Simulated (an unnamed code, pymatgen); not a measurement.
# Indexing a powder pattern

The list is the powder pattern of one crystalline phase, taken with X-rays of λ = 0.1173 Å. It contains Ti, Sc and B. Its calculated density is 3.13 g/cm³.

Calculated pattern (pymatgen): kinematic powder X-ray diffraction, neutral independent atoms without anomalous dispersion, Lorentz-polarisation factor of an unpolarised beam without monochromator, isotropic B of 1.05 Å² (Ti), 1.09 Å² (Sc) and 1.98 Å² (B). Listed are lines of intensity 1 or more between 2° and 8°.

```csv
2θ (°),d (Å),I
2.029,3.3126,1.1
2.485,2.7047,100.0
2.870,2.3423,58.1
4.059,1.6563,36.8
4.760,1.4125,35.5
4.971,1.3523,11.5
5.741,1.1712,4.7
6.257,1.0747,11.2
6.419,1.0475,11.4
7.033,0.9563,7.4
7.460,0.9016,6.4
```

Find the lattice, the cell and the symmetry.

Take 1/d² = (2 sin θ/λ)² for each line. The values are whole multiples N of one number, 0.045569 Å⁻², so the metric is cubic with N = h² + k² + l².

| 2θ (°) | 1/d² (Å⁻²) | N | hkl | a = d√N (Å) |
| --- | --- | --- | --- | --- |
| 2.029 | 0.09113 | 2 | 110 | 4.6846 |
| 2.485 | 0.13669 | 3 | 111 | 4.6848 |
| 2.870 | 0.18232 | 4 | 200 | 4.6840 |
| 4.059 | 0.36460 | 8 | 220 | 4.6842 |
| 4.760 | 0.50133 | 11 | 311 | 4.6842 |
| 4.971 | 0.54673 | 12 | 222 | 4.6849 |
| 5.741 | 0.72907 | 16 | 400 | 4.6846 |
| 6.257 | 0.86588 | 19 | 331 | 4.6843 |
| 6.419 | 0.91125 | 20 | 420 | 4.6848 |
| 7.033 | 1.09369 | 24 | 422 | 4.6844 |
| 7.460 | 1.23033 | 27 | 511, 333 | 4.6846 |

Cell: a = 4.685 Å; volume 102.8 Å³.

In the true structure no condition holds for general hkl: the lattice is primitive. The space group sets no further condition on zones or rows. Absences alone leave P23, Pm-3, P432, P-43m and Pm-3m; intensities must choose among them. Among the listed lines only 110 breaks h, k, l all odd or all even, so the primitive lattice rests on few lines. The listed lines don't settle it: they also obey conditions that the true group lacks (for one, 0kl: k+l=2n), since the lines that break them are weak, overlapped or out of range. Groups such as Pn-3, Pn-3m, P2_13 and P4_232, each with conditions of its own, can't be excluded from this list.

The cell's mass is ρV/1.6605 = 194 u, which 1 × Sc3TiB (193.55 u each) matches.

The pattern was computed from this structure, Sc3TiB, Pm-3m (no. 221):

```csv
site,atom,x,y,z
1a,Ti,0,0,0
3c,Sc,1/2,1/2,0
1b,B,1/2,1/2,1/2
```

A made-up structure: cell and coordinates come from a PBE relaxation of a made-up starting structure.

Wall times of the underlying runs (Sc3TiB), all on 4 threads of Arm Neoverse V2, shared host:

| program | run | level | atoms | k-mesh | cutoff | wall time |
| --- | --- | --- | --- | --- | --- | --- |
| pymatgen | X-ray powder pattern | – | – | – | – | 1.2 s |
| unnamed code | cell relaxation | PBE | 5 | 6×6×6 | 420 eV | 6.1 s |

[Logs are printed without paths, hosts, clocks, repeated set-up lines and the standing remarks that a program may print on its own settings, such as how far it seeks lower states.]

[A formula made up here can match a known compound.]
